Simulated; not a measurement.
**Dielectric response of SrZrO3 (001), SrO faces films**

Aim: the electronic and static ε of perovskite SrZrO3 (001), SrO faces from films of several thicknesses in a field.

Method: plane-wave DFT, PBEsol, built-in PAW (set soft_1); PAW set soft_1, in the first sound run; inputs show where later runs differ.

## Step 1: Set-up

The cell holds 12 atoms: 3 Sr, 7 O and 2 Zr. Cell: a = 4.100 Å, b = 4.100 Å, c = 26.200 Å, α = 90.0°, β = 90.0°, γ = 90.0°. It derives from SrZrO3 (perovskite SrZrO3). Vacuum lies along c.

## Step 2: Relaxation, 12 atoms, units 2

The structure is relaxed first, because levels and dipoles at a surface follow the positions of the outer atoms.

The input, input.yaml:

```yaml
crystal:
  lattice:
    - [4.1, 0.0, 0.0]
    - [0.0, 4.1, 0.0]
    - [0.0, 0.0, 26.2]
  atoms:
    - { symbol: Sr, position: [0.0, 0.0, 0.3435114504] }
    - { symbol: O, position: [0.5, 0.5, 0.3435114504] }
    - { symbol: Zr, position: [0.5, 0.5, 0.4217557252] }
    - { symbol: O, position: [0.0, 0.5, 0.4217557252] }
    - { symbol: O, position: [0.5, 0.0, 0.4217557252] }
    - { symbol: Sr, position: [0.0, 0.0, 0.5] }
    - { symbol: O, position: [0.5, 0.5, 0.5] }
    - { symbol: Zr, position: [0.5, 0.5, 0.5782442748] }
    - { symbol: O, position: [0.0, 0.5, 0.5782442748] }
    - { symbol: O, position: [0.5, 0.0, 0.5782442748] }
    - { symbol: Sr, position: [0.0, 0.0, 0.6564885496] }
    - { symbol: O, position: [0.5, 0.5, 0.6564885496] }
kpoints:
  mp_grid: { grid: [6, 6, 1] }
hamiltonian:
  xc: pbesol
  pseudopotentials: { kind: paw, paw: { folder: soft_1 }, xc_functional: pbe }
scf:
  occupations: { method: fixed }
  convergence: { dr2_threshold: 1.0e-09 }
efield:
  axis: 3
  dipole_correction: true
  ramp_position: 0.97
  ramp_width: 0.06
relax:
  f_tol: 0.003
  max_steps: 100
output:
  eigenvalues: true
  write_potential: true
  write_density: true
  volumetric_format: npy
```

Launch:

```
$ dft run input.yaml --threads 4 --pin off --max-ram 8192MiB --backend cpu --events-out ev --progress --plain --runs-dir out
```

Numbers of over 12 decimals in the logs are rounded to 6 here.

The program printed:

```text
Engine: dft, aarch64-unknown-linux-gnu
Pseudopotentials: kind: paw
Pseudopotential: Sr, paw, valence charge 10, recommended cutoff 420 eV (normal), soft_1/Sr.paw
Pseudopotential: O, paw, valence charge 6, recommended cutoff 420 eV (normal), soft_1/O.paw
Pseudopotential: Zr, paw, valence charge 12, recommended cutoff 420 eV (normal), soft_1/Zr.paw
Functional definition: PBEsol
  exchange = pbesol_x
  correlation = pbesol_c
Crystal: 12 atoms, lattice volume = 440.422 Å³
Basis set: ecut = 420 eV, 8591 PW (Γ), exchange–correlation on 60×60×360 points (8 copies of the dense FFT grid, shifted against one another)
Bands: 60, of which v1, the nominal top of the filled ones, is band 48 counted from 1 (47 counted from 0)
Symmetry: 8 space group operations
k-points: 10 of 36
Non-local potential: Sr, projectors of the file, l = 0: 3, l = 1: 2, l = 2: 2
Non-local potential: O, projectors of the file, l = 0: 2, l = 1: 2, l = 2: 1
Non-local potential: Zr, projectors of the file, l = 0: 3, l = 1: 2, l = 2: 2, l = 3: 1
PAW form: soft (Blöchl's): semilocal exchange-correlation on the pseudo side does not see the compensation charge
PAW frozen core: Sr, regenerated for the run's functional, and the local potential with it (the file was generated under x = pbe(κ = 0.804, μ = 0.219515), c = pbe(β = 0.066725))
PAW frozen core: O, regenerated for the run's functional, and the local potential with it (the file was generated under x = pbe(κ = 0.804, μ = 0.219515), c = pbe(β = 0.066725))
PAW frozen core: Zr, regenerated for the run's functional, and the local potential with it (the file was generated under x = pbe(κ = 0.804, μ = 0.219515), c = pbe(β = 0.066725))
PAW one-centre angular grid: Sr, 110 points (default); XC on 64 Gauss nodes
PAW one-centre angular grid: O, 110 points (default); XC on 64 Gauss nodes
PAW one-centre angular grid: Zr, 590 points (default); XC on 64 Gauss nodes
Initial density: superposition of atomic densities (neutral atoms: chi_scale 0, normalization atom)
Initial wavefunctions: pseudopotential atomic-orbital guess
Functional: x = pbesol(κ = 0.804, μ = 0.123457), c = pbesol(β = 0.046)
SCF iter   1: F=—  HF=-22693.557451 eV  |F-HF|=—  |Δ(HF+E_count)|=         —  Δρ=9.73e-2  dr2=5.15e1  ethr=3.10e-3  p=0.000 e·Å  D=5.02e-14 V/Å  ΔV_dip=-0.00 eV  dr2_dipole=3.84e-8  V_vac-E_F(+/−)=12.34/12.34 eV  ⟨swp⟩=6.5  Hψ=2430  notcnv=0  defer=88
efield: sawtooth ramp at fractional position 0.9700 (set: `efield.ramp_position`, or a place that a band, a saddle search or an elastic batch's reference lends), width 0.0600; the density the first Hamiltonian is built on has a dipole p = 0.000 e·Å; the dipole correction subtracts the counter field D = 5.02e-14 V/Å, which shifts the + side's vacuum level by -0.00 eV against the − side's; the planar-averaged density in the ramp window peaks in size at 5.3e-7 e/Å³
preconditioner: auto → Resta (q_TF=auto, 2.117 Å⁻¹)  ε∞=1.9  [insulator: Δε(μ)=5.693 eV  Ē_g=17.295 eV  n_scr=68 (ndim 8)  ℏωp=16.4 eV  f_vac=0.521  ε∞_Penn≈1.9  vacuum switching on, ρ_ref=2.2e-2 e/Å³]
SCF iter   2: F=—  HF=-22681.048933 eV  |F-HF|=—  |Δ(HF+E_count)|=    1.25e1  Δρ=6.38e-2  dr2=1.07e1  ethr=3.10e-3  p=-0.000 e·Å  D=-4.64e-5 V/Å  ΔV_dip=0.00 eV  dr2_dipole=1.20e-7  V_vac-E_F(+/−)=4.74/4.73 eV  ⟨swp⟩=6.1  Hψ=1811  notcnv=0  defer=84  κ⁻¹=1.0e0(r=1)
SCF iter   3: F=—  HF=-22678.811843 eV  |F-HF|=—  |Δ(HF+E_count)|=    2.24e0  Δρ=1.51e-2  dr2=1.25e0  ethr=3.10e-3  p=0.000 e·Å  D=1.36e-5 V/Å  ΔV_dip=-0.00 eV  dr2_dipole=2.69e-8  V_vac-E_F(+/−)=4.80/4.80 eV  ⟨swp⟩=3.5  Hψ=1183  notcnv=0  defer=94  κ⁻¹=1.8e-2(r=2)
SCF iter   4: F=—  HF=-22678.568666 eV  |F-HF|=—  |Δ(HF+E_count)|=   2.43e-1  Δρ=9.86e-3  dr2=3.12e-1  ethr=1.30e-3  p=-0.000 e·Å  D=-2.57e-5 V/Å  ΔV_dip=0.00 eV  dr2_dipole=2.16e-8  V_vac-E_F(+/−)=3.94/3.94 eV  ⟨swp⟩=3.5  Hψ=867  notcnv=0  defer=96
density mixer auto → msr1: gapped (density of states about μ 0.05 of a free-electron gas's, 68 screened modes)
SCF iter   5: F=—  HF=-22678.523697 eV  |F-HF|=—  |Δ(HF+E_count)|=   4.50e-2  Δρ=2.54e-3  dr2=2.18e-2  ethr=3.25e-4  p=-0.000 e·Å  D=-1.16e-6 V/Å  ΔV_dip=0.00 eV  dr2_dipole=5.84e-11  V_vac-E_F(+/−)=3.29/3.29 eV  ⟨swp⟩=3.9  Hψ=916  notcnv=0  defer=97
SCF iter   6: F=—  HF=-22678.523954 eV  |F-HF|=—  |Δ(HF+E_count)|=   2.57e-4  Δρ=7.69e-4  dr2=2.28e-3  ethr=2.27e-5  p=0.000 e·Å  D=1.16e-6 V/Å  ΔV_dip=-0.00 eV  dr2_dipole=4.98e-12  V_vac-E_F(+/−)=3.40/3.40 eV  ⟨swp⟩=3.4  Hψ=955  notcnv=0  defer=100
SCF iter   7: F=—  HF=-22678.525141 eV  |F-HF|=—  |Δ(HF+E_count)|=   1.19e-3  Δρ=6.04e-4  dr2=1.65e-3  ethr=2.38e-6  p=0.000 e·Å  D=2.85e-8 V/Å  ΔV_dip=-0.00 eV  dr2_dipole=8.95e-11  V_vac-E_F(+/−)=3.32/3.32 eV  ⟨swp⟩=4.1  Hψ=967  notcnv=0  defer=100
SCF iter   8: F=—  HF=-22678.524951 eV  |F-HF|=—  |Δ(HF+E_count)|=   1.90e-4  Δρ=1.64e-4  dr2=1.84e-4  ethr=1.72e-6  p=-0.000 e·Å  D=-1.08e-6 V/Å  ΔV_dip=0.00 eV  dr2_dipole=5.34e-11  V_vac-E_F(+/−)=3.32/3.32 eV  ⟨swp⟩=2.0  Hψ=850  notcnv=0  defer=99
SCF iter   9: F=—  HF=-22678.524931 eV  |F-HF|=—  |Δ(HF+E_count)|=   2.09e-5  Δρ=7.42e-5  dr2=4.16e-5  ethr=1.92e-7  p=0.000 e·Å  D=1.15e-6 V/Å  ΔV_dip=-0.00 eV  dr2_dipole=6.21e-11  V_vac-E_F(+/−)=3.35/3.35 eV  ⟨swp⟩=2.0  Hψ=823  notcnv=0  defer=96
SCF iter  10: F=—  HF=-22678.524915 eV  |F-HF|=—  |Δ(HF+E_count)|=   1.55e-5  Δρ=1.96e-5  dr2=2.92e-6  ethr=4.33e-8  p=-0.000 e·Å  D=-5.31e-7 V/Å  ΔV_dip=0.00 eV  dr2_dipole=2.06e-11  V_vac-E_F(+/−)=3.35/3.35 eV  ⟨swp⟩=2.0  Hψ=704  notcnv=0  defer=93
SCF iter  11: F=—  HF=-22678.525238 eV  |F-HF|=—  |Δ(HF+E_count)|=   3.23e-4  Δρ=6.21e-6  dr2=1.70e-7  ethr=3.04e-9  p=0.000 e·Å  D=1.47e-6 V/Å  ΔV_dip=-0.00 eV  dr2_dipole=1.49e-10  V_vac-E_F(+/−)=3.34/3.34 eV  ⟨swp⟩=2.2  Hψ=932  notcnv=0  defer=93
SCF iter  12: F=—  HF=-22678.525238 eV  |F-HF|=—  |Δ(HF+E_count)|=   2.20e-8  Δρ=2.03e-6  dr2=1.82e-8  ethr=1.77e-10  p=-0.000 e·Å  D=-1.50e-6 V/Å  ΔV_dip=0.00 eV  dr2_dipole=1.76e-10  V_vac-E_F(+/−)=3.34/3.34 eV  ⟨swp⟩=2.0  Hψ=859  notcnv=0  defer=93
SCF iter  13: F=—  HF=-22678.525238 eV  |F-HF|=—  |Δ(HF+E_count)|=   2.32e-9  Δρ=9.76e-7  dr2=3.96e-9  ethr=1.89e-11  p=0.000 e·Å  D=8.59e-7 V/Å  ΔV_dip=-0.00 eV  dr2_dipole=5.15e-11  V_vac-E_F(+/−)=3.34/3.34 eV  ⟨swp⟩=2.0  Hψ=801  notcnv=0  defer=93
SCF iter  14: F=-22678.525238 eV  HF=-22678.525238 eV  |F-HF|=8.37e-11  |Δ(HF+E_count)|=   1.09e-9  Δρ=4.86e-7  dr2=8.27e-10  ethr=1.04e-12  p=-0.000 e·Å  D=-2.31e-7 V/Å  ΔV_dip=0.00 eV  dr2_dipole=3.82e-12  V_vac-E_F(+/−)=3.34/3.34 eV  ⟨swp⟩=33.5  Hψ=7103  notcnv=0
[...]
SCF 3 converged in 10 iterations: F = -22679.030478 eV  dr2 = 1.74e-10
  greatest PAW one-centre occupation: 0.997 electrons in one spin orbital (limit 2), on the Zr atom at site 7 (counted from 0), in its partial waves of l = 0
relax step   3: F+E_penalty+E_count = -22679.03047819 eV  Δ(F+E_penalty+E_count) = -2.386e-2 eV  max|allowed force component| = 5.389e-1 eV/Å  Δτ_max = 0.0163 Å  (10 SCF iters, accepted)
[...]
relax step   4: F+E_penalty+E_count = -22679.05131893 eV  Δ(F+E_penalty+E_count) = -2.084e-2 eV  max|allowed force component| = 6.061e-2 eV/Å  Δτ_max = 0.0325 Å  (10 SCF iters, accepted)
[...]
relax step   5: F+E_penalty+E_count = -22679.05174816 eV  Δ(F+E_penalty+E_count) = -4.292e-4 eV  max|allowed force component| = 2.581e-2 eV/Å  Δτ_max = 0.0065 Å  (8 SCF iters, accepted)
[...]
relax step   6: F+E_penalty+E_count = -22679.05182837 eV  Δ(F+E_penalty+E_count) = -8.020e-5 eV  max|allowed force component| = 3.082e-3 eV/Å  Δτ_max = 0.0042 Å  (8 SCF iters, accepted)
SCF iter   1: F=—  HF=-22679.051507 eV  |F-HF|=—  |Δ(HF+E_count)|=         —  Δρ=2.14e-5  dr2=1.65e-6  ethr=1.63e-8  p=0.000 e·Å  D=1.29e-6 V/Å  ΔV_dip=-0.00 eV  dr2_dipole=8.03e-12  V_vac-E_F(+/−)=4.55/4.55 eV  ⟨swp⟩=3.2  Hψ=1334  notcnv=0  defer=48
efield: sawtooth ramp at fractional position 0.9700 (set: `efield.ramp_position`, or a place that a band, a saddle search or an elastic batch's reference lends), width 0.0600; the density the first Hamiltonian is built on has a dipole p = 0.000 e·Å; the dipole correction subtracts the counter field D = 1.29e-6 V/Å, which shifts the + side's vacuum level by -0.00 eV against the − side's; the planar-averaged density in the ramp window peaks in size at 2.2e-6 e/Å³
preconditioner: auto → Resta (q_TF=auto, 2.117 Å⁻¹)  ε∞=2.3  [insulator: Δε(μ)=3.064 eV  Ē_g=13.161 eV  n_scr=68 (ndim 8)  ℏωp=15.2 eV  f_vac=0.579  ε∞_Penn≈2.3  vacuum switching on, ρ_ref=1.3e-2 e/Å³]
SCF iter   2: F=—  HF=-22679.051830 eV  |F-HF|=—  |Δ(HF+E_count)|=   3.23e-4  Δρ=1.03e-5  dr2=4.28e-7  ethr=1.72e-9  p=0.000 e·Å  D=1.87e-6 V/Å  ΔV_dip=-0.00 eV  dr2_dipole=6.91e-16  V_vac-E_F(+/−)=4.55/4.55 eV  ⟨swp⟩=2.2  Hψ=911  notcnv=0  defer=27  κ⁻¹=1.0e0(r=1)
density mixer auto → broyden: gapped, where msr1 would fit the directions that read negative (density of states about μ 0.01 of a free-electron gas's, 68 screened modes)
SCF iter   3: F=—  HF=-22679.051830 eV  |F-HF|=—  |Δ(HF+E_count)|=   4.03e-8  Δρ=7.08e-6  dr2=1.88e-7  ethr=4.46e-10  p=0.000 e·Å  D=1.88e-6 V/Å  ΔV_dip=-0.00 eV  dr2_dipole=3.82e-14  V_vac-E_F(+/−)=4.55/4.55 eV  ⟨swp⟩=2.0  Hψ=773  notcnv=0  defer=27  κ⁻¹=5.2e-1(r=2)
SCF iter   4: F=—  HF=-22679.051830 eV  |F-HF|=—  |Δ(HF+E_count)|=   1.90e-8  Δρ=1.65e-6  dr2=8.03e-9  ethr=1.96e-10  p=0.000 e·Å  D=1.92e-6 V/Å  ΔV_dip=-0.00 eV  dr2_dipole=1.16e-15  V_vac-E_F(+/−)=4.55/4.55 eV  ⟨swp⟩=2.0  Hψ=805  notcnv=0  defer=27  κ⁻¹=1.2e-2(r=3)
SCF iter   5: F=—  HF=-22679.051830 eV  |F-HF|=—  |Δ(HF+E_count)|=   2.48e-9  Δρ=6.10e-7  dr2=1.45e-9  ethr=8.36e-12  p=0.000 e·Å  D=1.91e-6 V/Å  ΔV_dip=-0.00 eV  dr2_dipole=1.84e-15  V_vac-E_F(+/−)=4.55/4.55 eV  ⟨swp⟩=2.5  Hψ=937  notcnv=0  defer=27  κ⁻¹=3.8e-3(r=4)
SCF iter   6: F=-22679.051830 eV  HF=-22679.051830 eV  |F-HF|=2.29e-10  |Δ(HF+E_count)|=  3.86e-10  Δρ=2.23e-7  dr2=1.91e-10  ethr=1.04e-12  p=0.000 e·Å  D=1.92e-6 V/Å  ΔV_dip=-0.00 eV  dr2_dipole=3.94e-18  V_vac-E_F(+/−)=4.55/4.55 eV  ⟨swp⟩=14.2  Hψ=4394  notcnv=0
SCF 7 converged in 6 iterations: F = -22679.051830 eV  dr2 = 1.91e-10
relax step   7: F+E_penalty+E_count = -22679.05183002 eV  Δ(F+E_penalty+E_count) = -1.655e-6 eV  max|allowed force component| = 1.606e-4 eV/Å  Δτ_max = 0.0005 Å  (6 SCF iters, accepted)
WARN: The output density's exchange-correlation potential varies sharply where the density is thin. Do not read a vacuum level from v_tot or v_xc, or from such a field of the output density. On a cell that repeats whose density bears no net charge and no dipole along the vacuum's axis use v_es (v_loc + v_h of the components); under efield.dipole_correction with no amplitude use v_es + v_field, which holds any externa [...]
SCF converged after 6 iterations
Stability not checked: this state was not tested for a lower state beside it, because the mixer in use, unlike msr1, does not test its closes by its own steps (another_mixer; see scf.mixing.algorithm and scf.lower_state_search)
Free energy (F): -22679.051830 eV
Harris-Foulkes:  -22679.051830 eV  (|F-HF|=2.29e-10)
Internal energy: -22679.051830 eV  (E = F + TS)
E sigma→0 (E₀):  -22679.051830 eV
Fermi energy:    0.848084 eV
Dipole field:    D = 0.000002 V/Å  (p = 0.000005 e·Å, saw-weighted, corrected)
Work function:   Φ+ = 4.5494 eV   Φ− = 4.5495 eV
Levels:          The Fermi level and band energies are counted from a zero that moves with the ramp; work functions are not
--- Per-component energies (eV) ---
  E_band       = -1185.260441
  E_kinetic    = 2513.734387
  E_local      = -92749.650372  (includes V_loc(G=0)·N_el)
  E_nonlocal   = 1217.414606
  E_hartree    = 44963.781612
  E_xc         = -1330.183166
  E_vxc        = -1474.604029  (∫ρ·V_xc dr)
  E_paw        = -14835.778202  (= ΣΔE_a)
  E_vpaw       = -619.724560  (= ΣTr[D̂ρ^β])
  E_aug_tail   = 0.005310  (compensation charges beyond the density's cutoff)
  E_efield     = 0.000000  (sawtooth field / dipole correction)
  E_vefield    = -0.000000  (∫n·V_field dr)
  E_ewald      = 37540.642495
  E_core_change = 0.981501  (= ΣΔE_core)
  E_smearing   = -0.000000  (= −TS)
  E_closure    = 0.000000  (closes the sum)
  Σ components = -22679.051830   (vs F -22679.051830, Δ=0.00e0)
--- Forces (eV/Å), atoms counted from 1 ---
  atom   1  Sr     0.00000000     0.00000000     0.00009818
  atom   2  O     -0.00000000     0.00000000    -0.00009486
  atom   3  Zr    -0.00000000     0.00000000    -0.00004713
  atom   4  O      0.00000000     0.00000000     0.00004765
  atom   5  O     -0.00000000    -0.00000000     0.00004765
  atom   6  Sr    -0.00000000     0.00000000    -0.00001308
  atom   7  O      0.00000000     0.00000000     0.00002825
  atom   8  Zr     0.00000000     0.00000000     0.00004025
  atom   9  O     -0.00000000     0.00000000    -0.00006113
  atom  10  O      0.00000000    -0.00000000    -0.00006113
  atom  11  Sr    -0.00000000    -0.00000000    -0.00014527
  atom  12  O      0.00000000    -0.00000000     0.00016057
  max |Σ_I F_I| component: 5.15e-8 eV/Å
--- Band table (eV; the first three rows and the last of 10) ---
  k-point 0: bands = [... 44 lower, 0.2091, 0.5064, 0.5064, 0.7679, 3.9119, 4.0699, 4.1643, 4.3252, ... 8 higher]
  k-point 1: bands = [... 44 lower, 0.2467, 0.2510, 0.4542, 0.8259, 4.4603, 4.5455, 4.5519, 4.6869, ... 8 higher]
  k-point 2: bands = [... 44 lower, 0.3167, 0.3687, 0.5896, 0.8254, 5.1373, 5.1543, 5.1745, 5.8528, ... 8 higher]
  k-point 9: bands = [... 44 lower, 0.3638, 0.6665, 0.6665, 0.7703, 6.4052, 6.4052, 6.5062, 6.5062, ... 8 higher]
--- Relaxed structure (7 steps of the walk, 7 accepted, 0 SCFs on fresh bases) ---
  F+E_penalty+E_count = -22679.05183002 eV   max|allowed force component| = 1.606e-4 eV/Å
  atoms:
    - { symbol: Sr, position: [1.1397401563217075e-17, 0, 0.352691] }
    - { symbol: O, position: [0.5, 0.5, 0.341511] }
    - { symbol: Zr, position: [0.5, 0.5, 0.419153] }
    - { symbol: O, position: [-1.1045140201699008e-18, 0.5, 0.420866] }
    - { symbol: O, position: [0.5, 0, 0.420866] }
    - { symbol: Sr, position: [0, 0, 0.500000] }
    - { symbol: O, position: [0.5, 0.5, 0.500000] }
    - { symbol: Zr, position: [0.5, 0.5, 0.580847] }
    - { symbol: O, position: [1.1045745765853382e-18, 0.5, 0.579134] }
    - { symbol: O, position: [0.5, 0, 0.579134] }
    - { symbol: Sr, position: [-1.1397147663800121e-17, 0, 0.647309] }
    - { symbol: O, position: [0.5, 0.5, 0.658489] }
```

It took 65 s on 4 threads of Arm Neoverse V1, shared host; peak memory 0.93 GiB.

Step by step:

```csv
step,energy less that of the first step (eV),largest force component (eV/Å)
1,0.0000,1.6132
2,-0.4814,0.7850
3,-0.5052,0.5389
4,-0.5261,0.0606
5,-0.5265,0.0258
6,-0.5266,0.0031
7,-0.5266,0.0002
```

Forces are held to the 8 operations that the run works with; a distortion that breaks them can't arise in this run.

The atoms that moved most (Å):

```csv
atom,dx,dy,dz,length
Sr1,0.000,0.000,0.241,0.241
Sr11,0.000,0.000,-0.241,0.241
Zr3,0.000,0.000,-0.068,0.068
Zr8,0.000,0.000,0.068,0.068
O2,0.000,0.000,-0.052,0.052
O12,0.000,0.000,0.052,0.052
O9,0.000,0.000,0.023,0.023
O10,0.000,0.000,0.023,0.023
```

This step gave:

| Item | Value |
| --- | --- |
| gap on the k-mesh | 3.064 eV |
| dipole along the normal | 4.68e-6 e·Å |
| ionisation energy, upper face | 4.549 eV |
| electron affinity, upper face | 1.486 eV |

Running mean over 4.1 Å of the planar mean; the ramp of the sawtooth is left out. The electron's electrostatic potential energy less the highest filled level by z:

z (Å), electron's electrostatic potential energy less the highest filled level (eV) and a bar from the least value:
```
      3.5       4.55 ##############################
      4.0       4.55 ##############################
      4.5       4.55 ##############################
      5.0       4.54 ##############################
      5.5       4.52 ##############################
      6.0       4.43 ##############################
      6.5       4.01 #############################
      7.0       2.48 #########################
      7.5       0.39 ###################
      8.0      -0.71 ################
      8.5      -1.74 ##############
      9.0      -3.65 #########
      9.5      -5.39 ####
     10.0      -6.01 ##
     10.5      -6.32 ##
     11.0      -6.85 
     11.5      -6.72 #
     12.0      -6.19 ##
     12.5      -5.85 ###
     13.0      -5.62 ###
     13.5      -5.72 ###
     14.0      -6.06 ##
     14.5      -6.48 #
     15.0      -6.92 
     15.5      -6.53 #
     16.0      -6.13 ##
     16.5      -5.74 ###
     17.0      -4.46 ######
     17.5      -2.42 ############
     18.0      -1.04 ###############
     18.5      -0.18 ##################
     19.0       1.58 ######################
     19.5       3.58 ###########################
     20.0       4.34 #############################
     20.5       4.50 ##############################
     21.0       4.53 ##############################
     21.5       4.55 ##############################
     22.0       4.55 ##############################
     22.5       4.55 ##############################
     23.0       4.55 ##############################
```

The relaxation took 7 steps and lowered the energy by 0.53 eV; the largest force on the free atoms ends at 1.6e-4 eV/Å.

The gap is 3.06 eV, with the valence edge 4.55 eV and the conduction edge 1.49 eV under the upper vacuum level.

(Continued in part 2 of 4.)

[Logs are printed without paths, hosts, clocks, repeated set-up lines and the standing remarks that a program may print on its own settings, such as how far it seeks lower states.]

[Hosts, paths, dates, database ids (printed as entryN), source tags and the programs' standing remarks are cut or masked in the printed files.]

[Maps of the electrostatic potential energy from the program leave out the sawtooth potential of an applied field or a dipole correction, so their vacuum need not be flat; planar profiles and work functions include it.]
